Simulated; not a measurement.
# linear Zr chain: one bond drawn out

Wanted: the passage from contact to tunnelling in a linear Zr chain.

Program: an electronic-structure code. Level of theory: DFT PBE, plane waves, PAW; relaxation of a chain's period, in the first sound run; inputs show where later runs differ. Results are calculated unless marked as measured.

## 1. Starting point

The cell holds 1 atom: 1 Zr. Cell: a = 7.500 Å, b = 7.500 Å, c = 3.255 Å, α = 90.0°, β = 90.0°, γ = 90.0°. Vacuum lies along a and b. The structure's axis is c.

## 2. The relaxed wire

Band widths follow the bond lengths, so the chain is relaxed first. The atoms and the third cell vector are free; the box across stays fixed as vacuum. Moments are seeded so that a magnetic state can form if it lies lower. A Fermi-Dirac smearing is set since the result may be a metal. The pressure printed is a third of the stress's trace over the whole box, vacuum included; only the stress along the axis is relaxed.

Contents of input.yaml:

```yaml
crystal:
  lattice:
    - [7.5, 0.0, 0.0]
    - [0.0, 7.5, 0.0]
    - [0.0, 0.0, 3.255]
  atoms:
    - { symbol: Zr, position: [0.5, 0.5, 0.0], spin: 1.0 }
magnetization:
  spin_polarized: true
kpoints:
  mp_grid: { grid: [1, 1, 25] }
scf:
  occupations: { method: fermi_dirac, width: 0.05 }
hamiltonian:
  xc: pbe
relax:
  cell: { fix: [a, b, alpha, beta, gamma] }
  max_steps: 60
```

On the command line:

```console
$ dft run input.yaml --threads 4 --pin off --max-ram 8192MiB --backend cpu --events-out ev --progress --plain --runs-dir out
```

Numbers of over 12 decimals in the logs are rounded to 6 here.

What it wrote:

```text
Engine: dft, x86_64-unknown-linux-gnu
Pseudopotentials: kind: paw
Pseudopotential: Zr, paw, valence charge 12, recommended cutoff 420 eV (normal), Zr.paw
Functional definition: PBE
  parameter kappa = 0.804
  parameter beta = 0.066725
  exchange = pbe_x(kappa = kappa, mu = beta*pi^2/3)
  correlation = pbe_c(beta = beta)
Crystal: 1 atoms, lattice volume = 183.094 Å³
Basis set: ecut = 420 eV, 3587 PW (Γ), exchange–correlation on 108×108×48 points (8 copies of the dense FFT grid, shifted against one another)
Bands: 11, of which v1, the nominal top of the filled ones, is band 6 counted from 1 (5 counted from 0)
Symmetry: 16 space group operations
Space group: P4/mmm (ITA 123), of the structure as read, at distance tolerance 5.7e-5 Å
Magnetic group: BNS 123.339 (UNI 999), of the structure as read, at distance tolerance 5.7e-5 Å
k-points: 13 of 25
Non-local potential: Zr, projectors of the file, l = 0: 3, l = 1: 2, l = 2: 2, l = 3: 2
PAW form: soft (Blöchl's): semilocal exchange-correlation on the pseudo side does not see the compensation charge
PAW one-centre angular grid: Zr, 590 points (default); XC on 64 Gauss nodes
Initial density: superposition of atomic densities (neutral atoms: chi_scale 0, normalization atom)
Starting moments: Σ|m| = 1 μB on 1 of 1 site
Initial wavefunctions: pseudopotential atomic-orbital guess
Functional: x = pbe(κ = 0.804, μ = 0.219515), c = pbe(β = 0.066725)
SCF iter   1: F=—  HF=-4179.310605 eV  |F-HF|=—  |Δ(HF+E_count)|=         —  Δρ=9.31e-3 (↑9.31e-3 ↓9.03e-3)  dr2=1.24e0  dr2_m=3.86e-3  M=1.145 μB ∫|m|=1.145 μB  β_m=0.30  ethr=3.10e-3  ⟨swp⟩=4.5  Hψ=1551  notcnv=0
Mixer restart at iter 1: flushing history
preconditioner: auto → LDOS  [metal: Δε(μ)=0.006 eV  Ē_g=2.246 eV  σ=0.050 eV  W_gap=0.03  n_scr=12 (ndim 8)  ℏωp=5.5 eV  f_vac=0.510  D(μ)=6.09/eV (n_scr^D=42)]
spin=Collinear: LDOS preconditioning applied to the charge; magnetization (m = ρ↑ − ρ↓) channel mixes plain (no charge-response kernel on spin).
SCF iter   2: F=—  HF=-4179.272449 eV  |F-HF|=—  |Δ(HF+E_count)|=   3.82e-2  Δρ=6.19e-3 (↑6.19e-3 ↓6.12e-3)  dr2=5.94e-1  dr2_m=2.60e-3  M=1.190 μB ∫|m|=1.190 μB  β_m=0.58  ethr=3.10e-3  ⟨swp⟩=2.0  Hψ=570  notcnv=0
SCF iter   3: F=—  HF=-4179.201254 eV  |F-HF|=—  |Δ(HF+E_count)|=   7.12e-2  Δρ=3.08e-3 (↑3.08e-3 ↓2.78e-3)  dr2=4.25e-2  dr2_m=3.55e-3  M=1.386 μB ∫|m|=1.386 μB  β_m=0.79  ethr=3.10e-3  ⟨swp⟩=2.0  Hψ=489  notcnv=0
SCF iter   4: F=—  HF=-4179.318629 eV  |F-HF|=—  |Δ(HF+E_count)|=         —  Δρ=4.63e-3 (↑4.63e-3 ↓4.18e-3)  dr2=1.36e-2  dr2_m=2.86e-2  M=1.996 μB ∫|m|=1.996 μB  β_m=0.79  ethr=3.54e-4  ⟨swp⟩=2.7  Hψ=562  notcnv=0
Mixer restart at iter 4: flushing history
SCF iter   5: F=—  HF=-4179.371037 eV  |F-HF|=—  |Δ(HF+E_count)|=   5.24e-2  Δρ=5.83e-3 (↑5.80e-3 ↓5.83e-3)  dr2=2.68e-2  dr2_m=4.98e-2  M=2.582 μB ∫|m|=2.582 μB  β_m=0.34  ethr=1.13e-4  ⟨swp⟩=3.0  Hψ=567  notcnv=0
SCF iter   6: F=-4179.416035 eV  HF=-4179.405253 eV  |F-HF|=1.08e-2  |Δ(HF+E_count)|=   3.42e-2  Δρ=3.22e-3 (↑3.22e-3 ↓3.13e-3)  dr2=1.03e-2  dr2_m=1.49e-2  M=2.801 μB ∫|m|=2.801 μB  β_m=0.77  ethr=1.13e-4  ⟨swp⟩=2.5  Hψ=567  notcnv=0
SCF iter   7: F=-4179.423148 eV  HF=-4179.420175 eV  |F-HF|=2.97e-3  |Δ(HF+E_count)|=   1.49e-2  Δρ=1.26e-3 (↑1.26e-3 ↓9.56e-4)  dr2=2.66e-3  dr2_m=1.58e-3  M=2.863 μB ∫|m|=2.863 μB  β_m=0.89  ethr=8.60e-5  ⟨swp⟩=2.8  Hψ=586  notcnv=0
SCF iter   8: F=-4179.425412 eV  HF=-4179.424574 eV  |F-HF|=8.38e-4  |Δ(HF+E_count)|=   4.40e-3  Δρ=9.84e-4 (↑9.84e-4 ↓8.74e-4)  dr2=8.57e-4  dr2_m=1.20e-3  M=2.893 μB ∫|m|=2.893 μB  β_m=0.94  ethr=2.21e-5  ⟨swp⟩=2.3  Hψ=467  notcnv=0
SCF iter   9: F=-4179.426600 eV  HF=-4179.426514 eV  |F-HF|=8.57e-5  |Δ(HF+E_count)|=   1.94e-3  Δρ=4.82e-4 (↑4.82e-4 ↓3.61e-4)  dr2=2.04e-4  dr2_m=2.42e-4  M=2.923 μB ∫|m|=2.923 μB  β_m=0.97  ethr=7.14e-6  ⟨swp⟩=2.0  Hψ=509  notcnv=0
SCF iter  10: F=-4179.426807 eV  HF=-4179.426763 eV  |F-HF|=4.41e-5  |Δ(HF+E_count)|=   2.49e-4  Δρ=2.13e-4 (↑2.13e-4 ↓1.60e-4)  dr2=6.79e-5  dr2_m=4.89e-5  M=2.938 μB ∫|m|=2.938 μB  β_m=0.90  ethr=1.70e-6  ⟨swp⟩=2.0  Hψ=509  notcnv=0
SCF iter  11: F=-4179.426847 eV  HF=-4179.426841 eV  |F-HF|=6.17e-6  |Δ(HF+E_count)|=   7.84e-5  Δρ=5.92e-5 (↑5.92e-5 ↓4.68e-5)  dr2=5.36e-6  dr2_m=3.88e-6  M=2.935 μB ∫|m|=2.935 μB  β_m=0.95  ethr=5.66e-7  ⟨swp⟩=2.5  Hψ=431  notcnv=0
SCF iter  12: F=-4179.426850 eV  HF=-4179.426850 eV  |F-HF|=2.33e-8  |Δ(HF+E_count)|=   9.20e-6  Δρ=3.49e-5 (↑3.33e-5 ↓3.49e-5)  dr2=1.55e-6  dr2_m=1.53e-6  M=2.933 μB ∫|m|=2.933 μB  β_m=0.98  ethr=4.46e-8  ⟨swp⟩=2.5  Hψ=473  notcnv=0
SCF iter  13: F=-4179.426851 eV  HF=-4179.426851 eV  |F-HF|=5.77e-10  |Δ(HF+E_count)|=   1.05e-6  Δρ=7.11e-6 (↑5.57e-6 ↓7.11e-6)  dr2=3.98e-8  dr2_m=5.55e-8  M=2.933 μB ∫|m|=2.933 μB  β_m=0.99  ethr=1.29e-8  ⟨swp⟩=2.3  Hψ=433  notcnv=0
SCF iter  14: F=-4179.426851 eV  HF=-4179.426851 eV  |F-HF|=2.63e-9  |Δ(HF+E_count)|=   3.40e-8  Δρ=1.33e-6 (↑6.93e-7 ↓1.33e-6)  dr2=2.45e-9  dr2_m=1.29e-9  M=2.933 μB ∫|m|=2.933 μB  β_m=0.99  ethr=3.32e-10  ⟨swp⟩=2.0  Hψ=461  notcnv=0
SCF iter  15: F=-4179.426851 eV  HF=-4179.426851 eV  |F-HF|=4.55e-10  |Δ(HF+E_count)|=   4.77e-9  Δρ=2.53e-7 (↑2.53e-7 ↓1.93e-7)  dr2=9.24e-11  dr2_m=5.95e-11  M=2.933 μB ∫|m|=2.933 μB  ethr=2.04e-11  ⟨swp⟩=1.7  Hψ=895  notcnv=0
at 1 of the mixer's solves, the last at iteration 5, it left a direction of its history that read negative out of its fit and stepped the other way along it
SCF 1 converged in 15 iterations: F = -4179.426851 eV  dr2 = 9.24e-11
  greatest PAW one-centre occupation: 0.998 electrons in one spin orbital (limit 2), on the Zr atom at site 0 (counted from 0), in its partial waves of l = 0
relax step   1: F+E_penalty+E_count = -4179.42685138 eV  Δ(F+E_penalty+E_count) = +0.000e0 eV  max|allowed force component| = 0.000e0 eV/Å  Δτ_max = 0.0000 Å  P = -1.193 GPa  Ω = 183.094 Å³  fix = [a, b, alpha, beta, gamma]  reactions: a -0.333, b -0.333 GPa  (15 SCF iters, dr2 threshold 1.00e-7 eV, accepted)
Crystal: 1 atoms, lattice volume = 174.396 Å³
Basis set: ecut = 420 eV, 3427 PW (Γ), exchange–correlation on 108×108×48 points (8 copies of the dense FFT grid, shifted against one another)
Initial density: handed on by an earlier stage of this run
Starting moments: Σ|m| = 1 μB on 1 of 1 site; this step starts from the density that it was given
Initial wavefunctions: those handed on with the density
iter 1 solved again at ethr=1.31e-4 eV; its pass at ethr=3.10e-3 eV (dr2=1.57e-2 eV) is discarded
[...]
iter 13 did not close the SCF: its close was put off for a magnetic moment that had not settled (scf_convergence_deferred on its scf_iter line)
SCF iter  13: F=-4179.784827 eV  HF=-4179.784827 eV  |F-HF|=4.27e-10  |Δ(HF+E_count)|=   2.82e-8  Δρ=6.38e-7 (↑6.38e-7 ↓5.20e-7)  dr2=7.30e-10  dr2_m=3.19e-10  M=0.694 μB ∫|m|=0.694 μB  β_m=0.91  ethr=1.44e-10  ⟨swp⟩=1.7  Hψ=880  notcnv=0
SCF iter  14: F=-4179.784827 eV  HF=-4179.784827 eV  |F-HF|=1.99e-10  |Δ(HF+E_count)|=   1.01e-9  Δρ=1.99e-7 (↑1.99e-7 ↓1.34e-7)  dr2=4.79e-11  dr2_m=2.73e-11  M=0.694 μB ∫|m|=0.694 μB  ethr=6.08e-12  ⟨swp⟩=1.0  Hψ=885  notcnv=0
SCF 3 converged in 14 iterations: F = -4179.784827 eV  dr2 = 4.79e-11
  greatest PAW one-centre occupation: 0.997 electrons in one spin orbital (limit 2), on the Zr atom at site 0 (counted from 0), in its partial waves of l = 0
relax step   3: F+E_penalty+E_count = -4179.78482699 eV  Δ(F+E_penalty+E_count) = -2.154e-1 eV  max|allowed force component| = 0.000e0 eV/Å  Δτ_max = 0.0000 Å  P = -1.808 GPa  Ω = 165.470 Å³  energy of the carried Pulay correction = +2.492e-4 eV  fix = [a, b, alpha, beta, gamma]  reactions: a -0.457, b -0.457 GPa  (14 SCF iters, dr2 threshold 1.00e-7 eV, accepted)
[...]
relax step   4: F+E_penalty+E_count = -4180.01221726 eV  Δ(F+E_penalty+E_count) = -2.274e-1 eV  max|allowed force component| = 0.000e0 eV/Å  Δτ_max = 0.0000 Å  P = -1.495 GPa  Ω = 156.544 Å³  energy of the carried Pulay correction = +3.849e-4 eV  fix = [a, b, alpha, beta, gamma]  reactions: a -0.478, b -0.478 GPa  (9 SCF iters, dr2 threshold 1.00e-7 eV, accepted)
[...]
relax step   5: F+E_penalty+E_count = -4180.16132488 eV  Δ(F+E_penalty+E_count) = -1.491e-1 eV  max|allowed force component| = 0.000e0 eV/Å  Δτ_max = 0.0000 Å  P = -0.855 GPa  Ω = 147.618 Å³  energy of the carried Pulay correction = +5.276e-4 eV  fix = [a, b, alpha, beta, gamma]  reactions: a -0.489, b -0.489 GPa  (10 SCF iters, dr2 threshold 1.00e-7 eV, accepted)
[...]
relax step   6: F+E_penalty+E_count = -4180.17805457 eV  Δ(F+E_penalty+E_count) = -1.673e-2 eV  max|allowed force component| = 0.000e0 eV/Å  Δτ_max = 0.0000 Å  P = +0.001 GPa  Ω = 140.329 Å³  energy of the carried Pulay correction = +6.498e-4 eV  fix = [a, b, alpha, beta, gamma]  reactions: a -0.493, b -0.493 GPa  (10 SCF iters, dr2 threshold 1.00e-7 eV, accepted)
[...]
relax step   7: F+E_penalty+E_count = -4180.18568050 eV  Δ(F+E_penalty+E_count) = -7.626e-3 eV  max|allowed force component| = 0.000e0 eV/Å  Δτ_max = 0.0000 Å  P = -0.321 GPa  Ω = 142.792 Å³  energy of the carried Pulay correction = +6.079e-4 eV  fix = [a, b, alpha, beta, gamma]  reactions: a -0.494, b -0.494 GPa  (10 SCF iters, dr2 threshold 1.00e-7 eV, accepted)
Basis set: ecut = 420 eV, 2809 PW (Γ), exchange–correlation on 108×108×36 points (8 copies of the dense FFT grid, shifted against one another)
Initial wavefunctions: pseudopotential atomic-orbital guess (no wavefunctions were taken with the density)
iter 1 solved again at ethr=1.11e-7 eV; its pass at ethr=3.10e-3 eV (dr2=1.33e-5 eV) is discarded
SCF iter   1: F=—  HF=-4180.185421 eV  |F-HF|=—  |Δ(HF+E_count)|=         —  Δρ=2.66e-5 (↑2.66e-5 ↓2.31e-5)  dr2=3.14e-7  dr2_m=2.66e-8  M=0.545 μB ∫|m|=0.545 μB  β_m=0.65  ethr=1.11e-7  ⟨swp⟩=3.5  Hψ=2549  notcnv=0
preconditioner: auto → LDOS  [metal: Δε(μ)=0.057 eV  Ē_g=3.253 eV  σ=0.050 eV  W_gap=0.28  n_scr=8 (ndim 8)  ℏωp=6.2 eV  f_vac=0.535  D(μ)=2.67/eV (n_scr^D=12)]
spin=Collinear: LDOS preconditioning applied to the charge; magnetization (m = ρ↑ − ρ↓) channel mixes plain (no charge-response kernel on spin).
SCF iter   2: F=—  HF=-4180.185422 eV  |F-HF|=—  |Δ(HF+E_count)|=   1.33e-6  Δρ=9.28e-6 (↑9.28e-6 ↓8.04e-6)  dr2=3.72e-8  dr2_m=4.13e-9  M=0.545 μB ∫|m|=0.545 μB  β_m=0.63  ethr=2.61e-9  ⟨swp⟩=2.3  Hψ=440  notcnv=0
SCF iter   3: F=—  HF=-4180.185422 eV  |F-HF|=—  |Δ(HF+E_count)|=   1.40e-7  Δρ=8.24e-7 (↑8.24e-7 ↓8.12e-7)  dr2=9.74e-10  dr2_m=2.65e-10  M=0.545 μB ∫|m|=0.545 μB  β_m=0.71  ethr=3.10e-10  ⟨swp⟩=2.5  Hψ=435  notcnv=0
SCF iter   4: F=—  HF=-4180.185422 eV  |F-HF|=—  |Δ(HF+E_count)|=   1.16e-9  Δρ=2.61e-7 (↑2.61e-7 ↓2.29e-7)  dr2=1.44e-10  dr2_m=5.19e-11  M=0.545 μB ∫|m|=0.545 μB  β_m=0.86  ethr=8.11e-12  ⟨swp⟩=2.7  Hψ=437  notcnv=0
SCF iter   5: F=—  HF=-4180.185422 eV  |F-HF|=—  |Δ(HF+E_count)|=  2.06e-10  Δρ=1.39e-7 (↑1.39e-7 ↓5.53e-8)  dr2=2.15e-11  dr2_m=7.72e-12  M=0.545 μB ∫|m|=0.545 μB  β_m=0.93  ethr=1.20e-12  ⟨swp⟩=2.0  Hψ=414  notcnv=0
SCF iter   6: F=-4180.185422 eV  HF=-4180.185422 eV  |F-HF|=7.28e-12  |Δ(HF+E_count)|=  5.37e-11  Δρ=6.72e-8 (↑6.72e-8 ↓1.74e-8)  dr2=5.33e-12  dr2_m=1.75e-12  M=0.545 μB ∫|m|=0.545 μB  ethr=1.00e-12  ⟨swp⟩=4.1  Hψ=1226  notcnv=0
SCF 8 converged in 6 iterations: F = -4180.185422 eV  dr2 = 5.33e-12
relax step   8: F+E_penalty+E_count = -4180.18542219 eV  Δ(F+E_penalty+E_count) = +2.583e-4 eV  max|allowed force component| = 0.000e0 eV/Å  Δτ_max = 0.0000 Å  P = -0.322 GPa  Ω = 142.792 Å³  fix = [a, b, alpha, beta, gamma]  reactions: a -0.495, b -0.495 GPa  stress off target by 2.42e-2 GPa on what of the cell is left free  SCF on the basis re-selected at this cell (its energy is not comparable with the rows above)  (6 SCF iters)
basis re-selected at this cell: Δ(F+E_penalty+E_count) = +2.583e-4 eV, ΔP = -0.001 GPa vs the last step (what re-selecting the basis moved, of the pressure what is left beyond the Pulay correction that the steps carried, after the strain that the cell walked since its last selection, with what the two solves' SCF thresholds leave and, on support functions, any second-order correction that the steps lacked; it is no measure of the basis error at this ecutwfc). The dense FFT grid was sized anew with the basis: this SCF ran on 54×54×18 points, the steps before it on 54×54×24, so part of this shift can come from that change (see relax.cell in the input reference). [rest of the remark cut]
SCF converged after 6 iterations
Magnetization: 0.5451 μB (6.2726 up, 5.7274 down)
Absolute magnetization: 0.5452 μB (∫|ρ↑−ρ↓|, with the PAW one-centre terms)
Spin contamination: 0.0008 ħ² per cell (⟨S²⟩ above its minimum at these occupations)
Per-site moments (μB) at R_I (Å): [(0.236283, 1.047145)]
Free energy (F): -4180.185422 eV
Harris-Foulkes:  -4180.185422 eV  (|F-HF|=7.28e-12)
Internal energy: -4180.163360 eV  (E = F + TS)
E sigma→0 (E₀):  -4180.174391 eV
Entropy (-TS):   -0.022062 eV (-22.062 meV/atom)
Fermi energy:    -0.605294 eV
--- Per-component energies (eV) ---
  E_band       = -272.464864
  E_kinetic    = 332.224575
  E_local      = -1984.688599  (includes V_loc(G=0)·N_el)
  E_nonlocal   = 84.068562
  E_hartree    = 782.249244
  E_xc         = -158.550158
  E_vxc        = -186.774357  (∫ρ·V_xc dr)
  E_paw        = -2955.173924  (= ΣΔE_a)
  E_vpaw       = -81.793503  (= ΣTr[D̂ρ^β])
  E_aug_tail   = 0.000027  (compensation charges beyond the density's cutoff)
  E_ewald      = -280.293086
  E_smearing   = -0.022062  (= −TS)
  E_closure    = -0.000000  (closes the sum)
  Σ components = -4180.185422   (vs F -4180.185422, Δ=0.00e0)
--- Forces (eV/Å), atoms counted from 1 ---
  atom   1  Zr     0.00000000     0.00000000     0.00000000
  max |Σ_I F_I| component: 5.05e-29 eV/Å
--- Stress (GPa, compression-positive) ---
       -0.494569       0.000000       0.000000
        0.000000      -0.494569       0.000000
        0.000000       0.000000       0.024181
  P = ⅓ Tr σ = -0.3217 GPa (-3.217 kbar)
--- Relaxed structure (7 steps of the walk, 7 accepted, 1 SCFs on fresh bases) ---
  F+E_penalty+E_count = -4180.18542219 eV   max|allowed force component| = 0.000e0 eV/Å   (the final SCF, on the basis selected at the relaxed cell)
  cell:  # Å, volume = 142.7924 Å³
    - [7.5, 0.0, 0.0]
    - [0.0, 7.5, 0.0]
    - [0.0, 0.0, 2.538532]
  atoms:
    - { symbol: Zr, position: [0.5, 0.5, 0.0] }
```

Run time: 9.2 s. Hardware: 4 threads of AMD EPYC 7R43, shared host; peak memory 0.49 GiB; 32 s of CPU time.

The steps of the relaxation:

| step | energy less that of the first step (eV) | largest force component (eV/Å) | pressure (GPa) | volume (Å³) |
| --- | --- | --- | --- | --- |
| 1 | 0.0000 | 0.0000 | -1.19 | 183.09 |
| 2 | -0.1426 | 0.0000 | -0.97 | 174.40 |
| 3 | -0.3580 | 0.0000 | -1.81 | 165.47 |
| 4 | -0.5854 | 0.0000 | -1.50 | 156.54 |
| 5 | -0.7345 | 0.0000 | -0.85 | 147.62 |
| 6 | -0.7512 | 0.0000 | 0.00 | 140.33 |
| 7 | -0.7588 | 0.0000 | -0.32 | 142.79 |
| 8* | -0.7586 | 0.0000 | -0.32 | 142.79 |

Relaxation steps marked * repeat the geometry before them on a plane-wave basis chosen anew for their cell, so energy and pressure can jump there.

| cell as run | before | after | change |
| --- | --- | --- | --- |
| c (Å) | 3.255 | 2.539 | -22.0 % |

Final coordinates:

```xyz
1
Lattice="7.5000 0.0000 0.0000 0.0000 7.5000 0.0000 0.0000 0.0000 2.5385" Properties=species:S:1:pos:R:3
Zr    3.7500    3.7500    0.0000
```

This step gave:

```
energy at zero smearing    : -4180.1744 eV
total moment               : 0.5451 μB
absolute moment            : 0.5452 μB
cell length along the wire : 2.539 Å
```

Site moment by atom:

| atom | site moment (μB) |
| --- | --- |
| Zr1 | 0.236 |

The cell's length comes to 2.539 Å with an absolute moment of 0.55 μB a cell. That is -22 % against the start, more than a small adjustment.

The cell shrank by 22.0 % in its periodic edges.

(Part 1 of 5 ends here.)

[Logs are printed without paths, hosts, clocks, repeated set-up lines and the standing remarks that a program may print on its own settings, such as how far it seeks lower states.]

[Hosts, paths, dates, database ids (printed as entryN), source tags and the programs' standing remarks are cut or masked in the printed files.]
